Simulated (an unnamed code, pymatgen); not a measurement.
**Thermal motion in the pattern of Zn₃InN**

Space group Pm-3m (no. 221), a = 4.2216 Å.

| site | atom | x | y | z |
| --- | --- | --- | --- | --- |
| 1a | In | 0 | 0 | 0 |
| 3c | Zn | 0 | 1/2 | 1/2 |
| 1b | N | 1/2 | 1/2 | 1/2 |

A made-up structure: cell and coordinates come from a PBEsol relaxation of a made-up starting structure.

Calculated with pymatgen: kinematic powder X-ray diffraction, neutral independent atoms without anomalous dispersion, Lorentz-polarisation factor of an unpolarised beam without monochromator.

Radiation: Cu Kα (mean) X-rays, λ = 1.54184 Å; lines of intensity 2 or more, those present in all columns. Columns: (0) no thermal factor; (1) isotropic B of 0.54 Å² (In), 0.66 Å² (Zn) and 1.13 Å² (N); (2) isotropic B of 1.08 Å² (In), 1.32 Å² (Zn) and 2.26 Å² (N); (3) larger B, to be found. The cell is held.

```csv
2θ (°),hkl,s² (Å⁻²),I (0),I (1),I (2),I (3)
21.04,100,0.0140,2.8,2.9,3.0,3.4
29.93,110,0.0281,9.2,9.4,9.6,10.0
36.88,111,0.0421,100.0,100.0,100.0,100.0
42.84,200,0.0561,57.0,55.8,54.6,52.4
53.14,211,0.0842,3.2,3.1,3.0,2.8
62.20,220,0.1122,35.3,32.2,29.4,24.5
74.55,311,0.1543,35.6,31.1,27.2,20.7
78.48,222,0.1683,11.5,9.8,8.3,6.1
```

**Question.** What mean B follows from the first and last columns?

ln(I/I₀) falls as −2B s², with s = sin θ/λ. The slope over the lines that keep I > 1.5 is -5.21 Å², so B ≈ 2.60 Å². The last column used isotropic B of 2.16 Å² (In), 2.64 Å² (Zn) and 4.52 Å² (N); the stronger scatterers weigh most. In terms of ⟨u²⟩ = B/8π², that is 0.0330 Å².

Measured cost of this study's runs, whether or not they are used above (Zn3InN), all on 4 threads of AMD EPYC 9R14 (Zen 4), shared host:

| program | run | level | atoms | k-mesh | cutoff | runs | wall time |
| --- | --- | --- | --- | --- | --- | --- | --- |
| pymatgen | X-ray powder pattern | – | – | – | – | 4 | 1.4 to 1.7 s each |
| unnamed code | cell relaxation | PBEsol | 5 | 6×6×6 | 420 eV | 1 | 3.4 s |

[Logs are printed without paths, hosts, clocks, repeated set-up lines and the standing remarks that a program may print on its own settings, such as how far it seeks lower states.]

[A formula made up here can match a known compound.]
